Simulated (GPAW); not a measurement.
**Ru L₃-edge XANES of Ru (Ruthenium, P6_3/mmc)**

Aim: the dependence of the Ru L₃ near-edge features of Ru (Ruthenium, P6_3/mmc) on volume.

Calculated with GPAW 26.7.0; X-ray absorption from dipole matrix elements to empty bands, plane-wave PAW PBE.

### Step 1. Starting point

Symmetry: P6_3/mmc, No. 194, hexagonal system. The conventional cell has a = 2.706 Å, b = 2.706 Å, c = 4.282 Å, α = 90.00°, β = 90.00°, γ = 120.00°. Ru has 12 Ru at 2.65 to 2.71 Å nearest.

Structure file:

```
Ru
1.0
     2.70580    0.00000    0.00000
    -1.35290    2.34329    0.00000
     0.00000    0.00000    4.28190
Ru
2
Direct
  0.66667 0.33333 0.75000
  0.33333 0.66667 0.25000
```

### Step 2. The field without a hole

The ground state comes first: it tells whether the system has a gap, which decides how the excited electron is treated.

Input file scf.py:

```python
import numpy as np
from ase import Atoms
from ase.parallel import parprint, paropen
from gpaw import GPAW, PW, FermiDirac, Mixer, MixerDif, setup_paths
from gpaw.test import gen
setup_paths.insert(0, '.')
gen('Ru', name='nch2p', xcname='PBE', corehole=(2, 1, 0), write_xml=True)
from gpaw.mpi import world
world.barrier()

atoms = Atoms('Ru2',
    cell=[[2.7058, 0, 0],
     [-1.3529, 2.34329154, 0],
     [0, 0, 4.2819]],
    scaled_positions=[[0.66666667, 0.33333333, 0.75],
     [0.33333333, 0.66666667, 0.25]],
    pbc=True)
atoms.calc = calc = GPAW(legacy_gpaw=True, mode=PW(430), xc='PBE', setups={0: 'nch2p'},
    kpts={'size': (10, 10, 6), 'gamma': True}, occupations=FermiDirac(0.05),
    charge=0, mixer=Mixer(0.1, 5, 50), maxiter=150,
    convergence={'density': 0.0001}, txt='scf.txt')
energy = atoms.get_potential_energy() + calc.get_reference_energy()
ef = calc.get_fermi_level()
out = dict(energy=energy, fermi=ef, forces=atoms.get_forces().tolist())
parprint(f'all-electron energy {energy:.4f} eV, Fermi level {ef:.4f} eV')
ev = np.array([[calc.get_eigenvalues(k, s) for k in range(len(calc.get_ibz_k_points()))] for s in range(calc.get_number_of_spins())])
out['homo'], out['lumo'], out['counts'] = ev[ev < ef].max(), ev[ev > ef].min(), sorted(set((ev < ef).sum((0, 2)).tolist()))
out['filled'] = (ev[:, 0] < ef).sum(1).tolist()
import json
with paropen('out.json', 'w') as f:
    json.dump(out, f)
```

The run is started by

```sh
$ OMP_NUM_THREADS=1 mpirun -n 2 gpaw python scf.py
```

Numbers of over 12 decimals in the logs are rounded to 6 here.

Output:

```text
Input parameters:
  convergence: {density: 0.0001}
  kpts: {gamma: True,
         size: (10, 10, 6)}
  maxiter: 150
  mixer: {backend: pulay,
          beta: 0.1,
          method: separate,
          nmaxold: 5,
          weight: 50}
  mode: {ecut: 430.0,
         name: pw}
  occupations: {fixmagmom: False,
                name: fermi-dirac,
                width: 0.05}
  setups: {0: nch2p}
  xc: PBE

Initialize ...

[... PAW data sets ...]

Reference energy: -246490.251148  # eV

Spin-paired calculation

[... convergence settings ...]
Symmetries present (total): 4
  [... symmetry matrices ...]

600 k-points: 10 x 10 x 6 Monkhorst-Pack grid + [1/20,1/20,1/12]
110 k-points in the irreducible part of the Brillouin zone
       k-points in crystal coordinates                weights
   0:     0.00000000    0.00000000    0.00000000          1/600
   1:     0.00000000    0.00000000    0.16666667          2/600
   2:     0.00000000    0.00000000    0.33333333          2/600
   3:     0.00000000    0.00000000    0.50000000          1/600
   4:     0.10000000    0.00000000   -0.33333333          6/600
   5:     0.10000000    0.00000000   -0.16666667          6/600
   6:     0.10000000    0.00000000    0.00000000          6/600
   7:     0.10000000    0.00000000    0.16666667          6/600
   8:     0.10000000    0.00000000    0.33333333          6/600
   9:     0.10000000    0.00000000    0.50000000          6/600
          ...
 109:     0.50000000    0.50000000    0.50000000          3/600

Wave functions: Plane wave expansion
  Cutoff energy: 430.000 eV
  Number of coefficients (min, max): 532, 573
  Pulay-stress correction: 0.000000 eV/Ang^3 (de/decut=0.000000)
  Using FFTW library
  Wavefunction extrapolation:
    Improved wavefunction reuse through dual PAW basis

Occupation numbers: Fermi-Dirac:
  width: 0.0500  # eV

Eigensolver
   Davidson(niter=2)

Densities:
  Coarse grid: 14*14*21 grid
  Fine grid: 28*28*42 grid
  Total Charge: 0.000000

Density mixing:
  Method: separate
  Backend: pulay
  Linear mixing parameter: 0.1
  old densities: 5
  Width of damping distribution: 1.1
  Damping of long wavelength oscillations: 50

[... Hamiltonian set-up ...]
Number of atoms: 2
Number of atomic orbitals: 26
Number of bands in calculation: 24
Number of valence electrons: 32
Bands to converge: occupied

... initialized

Initializing position-dependent things.

Density initialized from atomic densities
Creating initial wave functions:
  24 bands from LCAO basis set

          Ru

        Ru

Atomic positions and initial magnetic moments

Positions:
   0 Ru     1.352900    0.781097    3.211425    ( 0.0000,  0.0000,  0.0000)
   1 Ru    -0.000000    1.562194    1.070475    ( 0.0000,  0.0000,  0.0000)

Unit cell:
           periodic     x           y           z      points  spacing
  1. axis:    yes    2.705800    0.000000    0.000000    14     0.1674
  2. axis:    yes   -1.352900    2.343292    0.000000    14     0.1674
  3. axis:    yes    0.000000    0.000000    4.281900    21     0.2039

  Lengths:   2.705800   2.705800   4.281900
  Angles:   90.000000  90.000000 120.000000

Effective grid spacing dv^(1/3) = 0.1875

iter:   1   -20.398721
iter:   2   -19.815489   -2.16  -1.29
iter:   3   -18.893841   -1.19  -1.37
iter:   4   -18.940026   -2.82  -2.03
iter:   5   -18.877498   -2.89  -1.94
iter:   6   -18.849741   -3.02  -2.23
iter:   7   -18.848104   -4.07  -2.80
iter:   8   -18.848105c  -5.54  -3.39
iter:   9   -18.848157c  -5.78  -3.60
iter:  10   -18.848211c  -6.92  -4.26c
iter:  11   -18.848212c  -8.51c -4.71c

Converged after 11 iterations.

Dipole moment: (-0.000001, 0.000000, -0.000002) |e|*Ang

Energy contributions relative to reference atoms: (reference = -246490.251148)

Kinetic:         -3.665841
Potential:       -3.529467
External:        +0.000000
XC:             -11.276187
Entropy (-ST):   -0.015609
Local:           -0.368911
SIC:             +0.000000
--------------------------
Free energy:    -18.856016
Extrapolated:   -18.848212

Showing only first 2 kpts
 Kpt  Band  Eigenvalues  Occupancy
  0    14     11.53643    2.00000
  0    15     12.00247    2.00000
  0    16     12.09525    2.00000
  0    17     14.56072    0.00000

  1    14     11.36291    2.00000
  1    15     12.39868    2.00000
  1    16     12.47929    2.00000
  1    17     13.80212    0.00199

Fermi level: 13.45641

No gap
No difference between direct/indirect transitions

Forces in eV/Ang:
  0 Ru    0.00000   -0.04030    0.00446
  1 Ru    0.00000    0.04030   -0.00446
Scalar-relativistic atomic PBE calculation for Ru (Ruthenium, Z=44)
Core hole in 2p state (2p occupation: 6.0)
750 radial gridpoints.
|------------------------------------------------|
|------------------------------------------------|
[... the atom generator's iteration count ...]

Energy contributions:
-------------------------
Kinetic:    +4680.827514
XC:          -133.351046
Potential:  -9076.651353
-------------------------
Total:      -4529.174885

state      eigenvalue         ekin         rmax
-----------------------------------------------
1s^2.0 :  -805.500145  1022.359522        0.022
2s^2.0 :  -115.844280   208.451133        0.123
2p^6.0 :  -103.816930   199.966889        0.098
3s^2.0 :   -20.400320    56.224932        0.362
3p^6.0 :   -16.436514    52.092231        0.355
3d^10.0:   -10.037321    46.403497        0.301
4s^2.0 :    -2.804562    13.268752        0.915
4p^6.0 :    -1.706014    10.830135        0.983
4d^7.0 :    -0.191224     5.373847        1.213
5s^1.0 :    -0.155686     1.231410        2.737
5p^0.0 :    -0.033564     0.456738        3.957
-----------------------------------------------
(units: Bohr and Hartree)

Generating PAW setup
Kinetic energy of the core from tauc = 4649.502053807747
Cutoffs:
rc(s)=2.420
rc(p)=2.430
rc(d)=2.370
rc(vbar)=2.420
rc(comp)=2.330
rc(nct)=2.430

Kinetic energy of the core states: 4550.460862
Charge: 0.0
Core electrons: 28.0
Valence electrons: 16.0
Pseudo-core charge: 0.000089
Shape function alpha=1.842
Pseudo-electron charge 6.811124
state    eigenvalue         norm
--------------------------------
4s(2) :    -2.804562     0.265504
5s(1) :    -0.155686     1.006473
4p(6) :    -1.706014     0.232052
5p(0) :    -0.033564     0.990690
4d(7) :    -0.191224     0.554463
*d    :     0.808776
--------------------------------

Diagonalizing with gridspacing h=0.050

state   all-electron     PAW
-------------------------------
4s:      -2.804562    -2.805127
4p:      -1.706014    -1.706474
4d:      -0.191224    -0.192488
*f:                    0.067252
-------------------------------
all-electron energy -246509.0994 eV, Fermi level 13.4564 eV
```

Wall time 13 s (2 MPI ranks of Arm Neoverse V2, shared host); peak memory 0.18 GiB; 27 s of CPU time.

The mesh shows no gap, so the system is treated as a metal and the core electron is put at the Fermi level (neutral cell).

### Step 3. Supercell without a hole, the energy reference

The photon energy needs a difference of total energies, so the cell and mesh of the coming hole run are first run without a hole.

Changes to scf.py since step 2:

```diff
@@ -10,11 +10,25 @@
 
-atoms = Atoms('Ru2',
-    cell=[[2.7058, 0, 0],
-     [-1.3529, 2.34329154, 0],
-     [0, 0, 4.2819]],
-    scaled_positions=[[0.66666667, 0.33333333, 0.75],
-     [0.33333333, 0.66666667, 0.25]],
+atoms = Atoms('Ru16',
+    cell=[[0, -4.68658308, -4.2819],
+     [0, 4.68658308, -4.2819],
+     [5.4116, 0, 4.2819]],
+    scaled_positions=[[0.66666667, 0.83333333, 0.25],
+     [0.16666667, 0.33333333, 0.25],
+     [0.91666667, 0.08333333, 0.75],
+     [0.54166667, 0.20833333, 0.5],
+     [0.29166667, 0.95833333, 0],
+     [0.41666667, 0.58333333, 0.75],
+     [0.04166667, 0.70833333, 0.5],
+     [0.79166667, 0.45833333, 0],
+     [0.70833333, 0.04166667, 0],
+     [0.20833333, 0.54166667, 0],
+     [0.95833333, 0.29166667, 0.5],
+     [0.58333333, 0.41666667, 0.25],
+     [0.33333333, 0.16666667, 0.75],
+     [0.45833333, 0.79166667, 0.5],
+     [0.08333333, 0.91666667, 0.25],
+     [0.83333333, 0.66666667, 0.75]],
     pbc=True)
 atoms.calc = calc = GPAW(legacy_gpaw=True, mode=PW(430), xc='PBE', setups={0: 'nch2p'},
-    kpts={'size': (10, 10, 6), 'gamma': True}, occupations=FermiDirac(0.05),
+    kpts={'size': (3, 3, 3), 'gamma': True}, occupations=FermiDirac(0.1),
     charge=0, mixer=Mixer(0.1, 5, 50), maxiter=150,
```

Output:

```text
Input parameters:
  convergence: {density: 0.0001}
  kpts: {gamma: True,
         size: (3, 3, 3)}
  maxiter: 150
  mixer: {backend: pulay,
          beta: 0.1,
          method: separate,
          nmaxold: 5,
          weight: 50}
  mode: {ecut: 430.0,
         name: pw}
  occupations: {fixmagmom: False,
                name: fermi-dirac,
                width: 0.1}
  setups: {0: nch2p}
  xc: PBE

Initialize ...

[...]
5s(1) :    -0.155686     1.006473
4p(6) :    -1.706014     0.232052
5p(0) :    -0.033564     0.990690
4d(7) :    -0.191224     0.554463
*d    :     0.808776
--------------------------------

Diagonalizing with gridspacing h=0.050

state   all-electron     PAW
-------------------------------
4s:      -2.804562    -2.805127
4p:      -1.706014    -1.706474
4d:      -0.191224    -0.192488
*f:                    0.067252
-------------------------------
all-electron energy -1972072.5959 eV, Fermi level 13.3865 eV
[key lines of the parts left out:]
Converged after 16 iterations.
Dipole moment: (0.000000, -0.000000, 0.000000) |e|*Ang
Free energy:   -150.817718
Fermi level: 13.38645
```

Wall time 3.2 min (2 MPI ranks); peak memory 0.45 GiB.

Reference energy: -1972072.596 eV with the cores included.

(Continued in part 2 of 3.)

[Banner, clock and machine lines of the logs are left out without a mark of their own.]

[Logs are printed without paths, hosts, clocks, repeated set-up lines and the standing remarks that a program may print on its own settings, such as how far it seeks lower states.]

[Hosts, paths, dates, database ids (printed as entryN), source tags and the programs' standing remarks are cut or masked in the printed files.]

[Lists of maxima count a maximum above −3 eV only where it reaches 4 % of the highest in the window and stands out from its surroundings by 2 % of it (1.5 % where it reaches 55 %); shoulders and weaker maxima are passed over, and of the rest the first, up to two pre-edge ones and the few strongest are named.]
